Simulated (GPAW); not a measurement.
# CuGe15Te16 (GeTe32 Cu1): moments or none, part 2 of 2

Wanted: the moments of CuGe15Te16 (GeTe32 Cu1) and the energy gained by spin polarisation.

GPAW 26.7.0; PBE; plane waves with GPAW's PAW setups, scalar-relativistic.

So far. Step 2 (Run 1 (ferro +)): After 32 cycles the seed has died away: no moment is left.

### 3. Order 2, typed as no spin polarisation

This run holds no moments, which gives a state to set the others against.

nospin.py

```python
import json
import numpy as np
from ase import Atoms
from ase.parallel import paropen, parprint
from gpaw import GPAW

atoms = Atoms(['Cu', 'Te', 'Ge', 'Te', 'Ge', 'Te', 'Ge', 'Te', 'Ge', 'Te', 'Ge', 'Te', 'Ge', 'Te', 'Ge', 'Te', 'Ge', 'Te', 'Ge', 'Te', 'Ge', 'Te', 'Ge', 'Te', 'Ge', 'Te', 'Ge', 'Te', 'Ge', 'Te', 'Ge', 'Te'],
    cell=[[12.04, 0.0, 0.0],
         [0.0, 12.04, 0.0],
         [0.0, 0.0, 6.02]],
    scaled_positions=[[0.0, 0.0, 0.0],
         [0.25, 0.0, 0.0],
         [0.0, 0.25, 0.5],
         [0.25, 0.25, 0.5],
         [0.25, 0.0, 0.5],
         [0.0, 0.0, 0.5],
         [0.25, 0.25, 0.0],
         [0.0, 0.25, 0.0],
         [0.0, 0.5, 0.0],
         [0.25, 0.5, 0.0],
         [0.0, 0.75, 0.5],
         [0.25, 0.75, 0.5],
         [0.25, 0.5, 0.5],
         [0.0, 0.5, 0.5],
         [0.25, 0.75, 0.0],
         [0.0, 0.75, 0.0],
         [0.5, 0.0, 0.0],
         [0.75, 0.0, 0.0],
         [0.5, 0.25, 0.5],
         [0.75, 0.25, 0.5],
         [0.75, 0.0, 0.5],
         [0.5, 0.0, 0.5],
         [0.75, 0.25, 0.0],
         [0.5, 0.25, 0.0],
         [0.5, 0.5, 0.0],
         [0.75, 0.5, 0.0],
         [0.5, 0.75, 0.5],
         [0.75, 0.75, 0.5],
         [0.75, 0.5, 0.5],
         [0.5, 0.5, 0.5],
         [0.75, 0.75, 0.0],
         [0.5, 0.75, 0.0]],
    pbc=True)
atoms.calc = GPAW(mode={'name': 'pw', 'ecut': 450},
    xc='PBE',
    kpts={'size': (3, 3, 5), 'gamma': True},
    occupations={'name': 'fermi-dirac', 'width': 0.05},
    convergence={'density': 1e-05, 'energy': 1e-05},
    maxiter=200,
    mixer={'name': 'pulay', 'beta': 0.05, 'nmaxold': 6, 'weight': 50},
    symmetry={'tolerance': 1e-4},
    txt='nospin.txt')
e = atoms.get_potential_energy(force_consistent=True)
res = {'free_energy': e, 'energy_sigma0': atoms.get_potential_energy(), 'fermi_energy': atoms.calc.get_fermi_level()}
parprint(f'free energy: {e:.6f} eV')
atoms.calc.write('nospin.gpw')
with paropen('results.json', 'w') as f:
    json.dump(res, f)
```

Started as:

```
$ OMP_NUM_THREADS=1 mpirun -n 4 gpaw python nospin.py > nospin.log
```

Numbers of over 12 decimals in the logs are rounded to 6 here.

Output:

```text
free energy: -124.461968 eV

--- nospin.txt ---
Input parameters:
  mode=PW(ecut=450),
  convergence={'density': 1e-05, 'energy': 1e-05},
  kpts=MonkhorstPack(size=(3, 3, 5), gamma=True),
  maxiter=200,
  mixer=Pulay(name='pulay', nmaxold=6, beta=0.05, weight=50, sigma=0.015, g_ss=None),
  occupations=Occupations(name='fermi-dirac', width=0.05),
  symmetry=Symmetry(tolerance=0.0001),
  xc=XC(name='PBE')

Diagonalizing LCAO Hamiltonian
Converting LCAO to pw mode
        .-----------------------------.
       /|                             |
      / |                             |
     /  |                             |
    /   |                             |
   /  Ge|     Te     Ge      Te       |
  /     |                             |
 *   Te .---Ge------Te-----Ge---------.
 |     /                             /
 | Ge /e  Te  Ge  Ge Te  Te  Ge     /
 Te  Ge Ge  Te  Te  Ge Ge  Te      /
 |  /                             /
 | Te     Ge      Te     Ge      /
 |/                             /
 Cu-----Te------Ge-----Te------*

Atoms  # Å, Bohr magnetons
|    | symbol |        x |        y |        z |    initial magnetic moments |
|----|--------|----------|----------|----------|-----------------------------|
|  0 |     Cu | 0.000000 | 0.000000 | 0.000000 | ( 0.0000,  0.0000,  0.0000) |
|  1 |     Te | 3.010000 | 0.000000 | 0.000000 | ( 0.0000,  0.0000,  0.0000) |
|  2 |     Ge | 0.000000 | 3.010000 | 3.010000 | ( 0.0000,  0.0000,  0.0000) |
|  3 |     Te | 3.010000 | 3.010000 | 3.010000 | ( 0.0000,  0.0000,  0.0000) |
|  4 |     Ge | 3.010000 | 0.000000 | 3.010000 | ( 0.0000,  0.0000,  0.0000) |
|  5 |     Te | 0.000000 | 0.000000 | 3.010000 | ( 0.0000,  0.0000,  0.0000) |
|  6 |     Ge | 3.010000 | 3.010000 | 0.000000 | ( 0.0000,  0.0000,  0.0000) |
|  7 |     Te | 0.000000 | 3.010000 | 0.000000 | ( 0.0000,  0.0000,  0.0000) |
|  8 |     Ge | 0.000000 | 6.020000 | 0.000000 | ( 0.0000,  0.0000,  0.0000) |
|  9 |     Te | 3.010000 | 6.020000 | 0.000000 | ( 0.0000,  0.0000,  0.0000) |
| 10 |     Ge | 0.000000 | 9.030000 | 3.010000 | ( 0.0000,  0.0000,  0.0000) |
| 11 |     Te | 3.010000 | 9.030000 | 3.010000 | ( 0.0000,  0.0000,  0.0000) |
| 12 |     Ge | 3.010000 | 6.020000 | 3.010000 | ( 0.0000,  0.0000,  0.0000) |
| 13 |     Te | 0.000000 | 6.020000 | 3.010000 | ( 0.0000,  0.0000,  0.0000) |
| 14 |     Ge | 3.010000 | 9.030000 | 0.000000 | ( 0.0000,  0.0000,  0.0000) |
| 15 |     Te | 0.000000 | 9.030000 | 0.000000 | ( 0.0000,  0.0000,  0.0000) |
| 16 |     Ge | 6.020000 | 0.000000 | 0.000000 | ( 0.0000,  0.0000,  0.0000) |
| 17 |     Te | 9.030000 | 0.000000 | 0.000000 | ( 0.0000,  0.0000,  0.0000) |
| 18 |     Ge | 6.020000 | 3.010000 | 3.010000 | ( 0.0000,  0.0000,  0.0000) |
| 19 |     Te | 9.030000 | 3.010000 | 3.010000 | ( 0.0000,  0.0000,  0.0000) |
| 20 |     Ge | 9.030000 | 0.000000 | 3.010000 | ( 0.0000,  0.0000,  0.0000) |
| 21 |     Te | 6.020000 | 0.000000 | 3.010000 | ( 0.0000,  0.0000,  0.0000) |
| 22 |     Ge | 9.030000 | 3.010000 | 0.000000 | ( 0.0000,  0.0000,  0.0000) |
| 23 |     Te | 6.020000 | 3.010000 | 0.000000 | ( 0.0000,  0.0000,  0.0000) |
| 24 |     Ge | 6.020000 | 6.020000 | 0.000000 | ( 0.0000,  0.0000,  0.0000) |
| 25 |     Te | 9.030000 | 6.020000 | 0.000000 | ( 0.0000,  0.0000,  0.0000) |
| 26 |     Ge | 6.020000 | 9.030000 | 3.010000 | ( 0.0000,  0.0000,  0.0000) |
| 27 |     Te | 9.030000 | 9.030000 | 3.010000 | ( 0.0000,  0.0000,  0.0000) |
| 28 |     Ge | 9.030000 | 6.020000 | 3.010000 | ( 0.0000,  0.0000,  0.0000) |
| 29 |     Te | 6.020000 | 6.020000 | 3.010000 | ( 0.0000,  0.0000,  0.0000) |
| 30 |     Ge | 9.030000 | 9.030000 | 0.000000 | ( 0.0000,  0.0000,  0.0000) |
| 31 |     Te | 6.020000 | 9.030000 | 0.000000 | ( 0.0000,  0.0000,  0.0000) |

Unit cell  # Å
| periodic |         x |         y |        z |   lengths |    angles |
|----------|-----------|-----------|----------|-----------|-----------|
|      yes | 12.040000 |  0.000000 | 0.000000 | 12.040000 | 90.000000 |
|      yes |  0.000000 | 12.040000 | 0.000000 | 12.040000 | 90.000000 |
|      yes |  0.000000 |  0.000000 | 6.020000 |  6.020000 | 90.000000 |

Number of symmetries: 16

BZ-sampling:
  Number of BZ points: 45
  Number of IBZ points: 9

  Monkhorst-Pack size: [3, 3, 5]
  Monkhorst-Pack shift: [0, 0, 0]

Plane wave coefficients: 18958
Cutoff: 450.000000 eV

Spin-components: 1 (collinear spins)
Bands:           105
Projectors:      161
Spin-degeneracy: 2
Datatype:        complex128

Parallelization:
  kpt:    2
  domain: 2
  band:   1

Density:
  Valence electrons: 167.0
  Components: 1
  Grid points: [60 60 30]
  Charge: 0.0  # |e|

Potential:
  Grid points: [60 60 30]

[... setups left out ...]
Reference energy: -3858136.954570  # eV

eigensolver:
  PPCG
  Converge bands: occupied
  niter=2

density mixing:
  Pulay-Mixer
  Linear mixing parameters: 0.05
  Old densities: 6
  Fourier metric: weight=50, sigma=0.015

occupation numbers:
  Fermi-Dirac:
    width: 0.0500  # eV

poisson solver:
  ecut: 3600.000000  # eV

xc functional:
  name: PBE with 2 nearest neighbor stencil

convergence criteria:
- Maximum integral of absolute [dens]ity change: 1e-05 electrons / valence electron
- Maximum [total energy] change in last 3 cyles: 1e-05 eV / valence electron
- Maximum integral of absolute [eigenst]ate change: 4e-08 eV^2 / valence electron
maximum number of iterations: 200

SCF iterations
|iter     |      energy | eigst |  dens |
|---------|-------------|-------|-------|
|iter:   1|       0s | -125.361136 | -0.31 |       |
|iter:   2|      10s | -124.707148 | -1.68 | -1.25 |
|iter:   3|      21s | -124.517754 | -2.38 | -1.32 |
|iter:   4|      31s | -124.440170 | -2.14 | -1.38 |
|iter:   5|      42s | -124.408522 | -3.53 | -1.60 |
|iter:   6|      52s | -124.406300 | -3.06 | -1.60 |
|iter:   7|      63s | -124.408226 | -3.59 | -1.80 |
|iter:   8|      73s | -124.425059 | -3.91 | -1.89 |
|iter:   9|      84s | -124.417934 | -3.75 | -2.28 |
|iter:  10|      94s | -124.418474 | -4.33 | -2.47 |
|iter:  11|     104s | -124.417765c| -5.07 | -2.87 |
|iter:  12|     115s | -124.417633c| -5.92 | -2.94 |
|iter:  13|     125s | -124.417624c| -6.69 | -3.06 |
|iter:  14|     136s | -124.417623c| -6.02 | -3.12 |
|iter:  15|     146s | -124.417599c| -6.92 | -3.35 |
|iter:  16|     157s | -124.417696c| -6.12 | -3.40 |
|iter:  17|     167s | -124.417648c| -6.90 | -4.00 |
|iter:  18|     178s | -124.417629c| -7.47c| -4.15 |
|iter:  19|     183s | -124.417636c| -7.83c| -4.20 |
|iter:  20|     193s | -124.417627c| -7.87c| -4.31 |
|iter:  21|     204s | -124.417635c| -8.13c| -4.53 |
|iter:  22|     209s | -124.417635c| -8.41c| -4.67 |
|iter:  23|     214s | -124.417635c| -8.49c| -4.80 |
|iter:  24|     220s | -124.417636c| -9.35c| -5.01c|

Converged in 24 steps
Energy contributions relative to reference atoms: (reference = -3858136.954570)

Energy contributions:
  Kinetic:         136.759008
  Coulomb:        -149.106974
  Zero:              2.442757
  External:          0.000000
  Xc:             -114.468095
  Entropy:          -0.088665
  Spinorbit:         0.000000
  ----------------------------
  Free energy:    -124.461968
  Extrapolated:   -124.417636

dipole moment: (-349.556271, -349.556271, -356.535269)  # |e|*Ang

Fermi level: 5.880
Eigenvalues  # (at kpt = [0.000, 0.000, 0.000])
| band index |      eig [eV] | occ [0-2] |
|------------|---------------|-----------|
|          0 |        -6.869 |     2.000 |
|        ... |               |           |
|         75 |         4.657 |     2.000 |
|         76 |         4.970 |     2.000 |
|         77 |         5.206 |     2.000 |
|         78 |         5.218 |     2.000 |
|         79 |         5.218 |     2.000 |
|         80 |         5.380 |     2.000 |
|         81 |         5.649 |     1.981 |
|         82 |         5.649 |     1.981 |
|         83 |         5.916 |     0.655 |
|         84 |         6.832 |     0.000 |
|         85 |         6.981 |     0.000 |
|         86 |         7.006 |     0.000 |
|         87 |         7.006 |     0.000 |
|         88 |         7.017 |     0.000 |
|         89 |         7.034 |     0.000 |
|         90 |         7.134 |     0.000 |
|        ... |               |           |
|        104 |        10.327 |     0.000 |

No gap
No difference between direct/indirect transitions
```

Wall time 3.9 min (4 MPI ranks of Arm Neoverse V2, shared host); peak memory 1.7 GiB; 16 min of CPU time.

Read from the output:

- final state: non-magnetic (no spin polarisation)

It ends in the same state without moments as the first start; the 4.0e-5 meV between them is numerical noise.

### 4. Ranking

These are free energies at a smearing of 0.05 eV, so its entropy term is in the differences. They are divided by the number of seeded atoms, so that cells of unlike size compare.

Orders:

| start | final state | typed order kept | energy over the lowest (meV a seeded atom) | largest site moment (μB) | net moment (μB a primitive cell) | mesh matched | CPU time (s) |
| --- | --- | --- | --- | --- | --- | --- | --- |
| ferro + | non-magnetic | no | 0 | 1.54e-4 | 8.90e-4 | yes | 2373 |
| no spin polarisation | non-magnetic | - | 0 | 0 | 0 | yes | 945 |

### 5. What came out

| Quantity | Value |
| --- | --- |
| lower run | without moments |
| largest site moment | 1.5e-4 μB |

**Reading.** The lowest state carries no moment above 0.15 μB, and no start kept one. No antiferromagnetic order was tried, so the session says nothing on how the moments order.

[Logs and program files are shortened in this print: banners, set-up blocks, solver, clock and traceback lines can be left out without a mark of their own.]

[Logs are printed without paths, hosts, clocks, repeated set-up lines and the standing remarks that a program may print on its own settings, such as how far it seeks lower states.]

[Hosts, paths, dates, database ids (printed as entryN), source tags and the programs' standing remarks are cut or masked in the printed files.]

[Where a cell is said to come from a database of computed structures, the database is the Materials Project.]
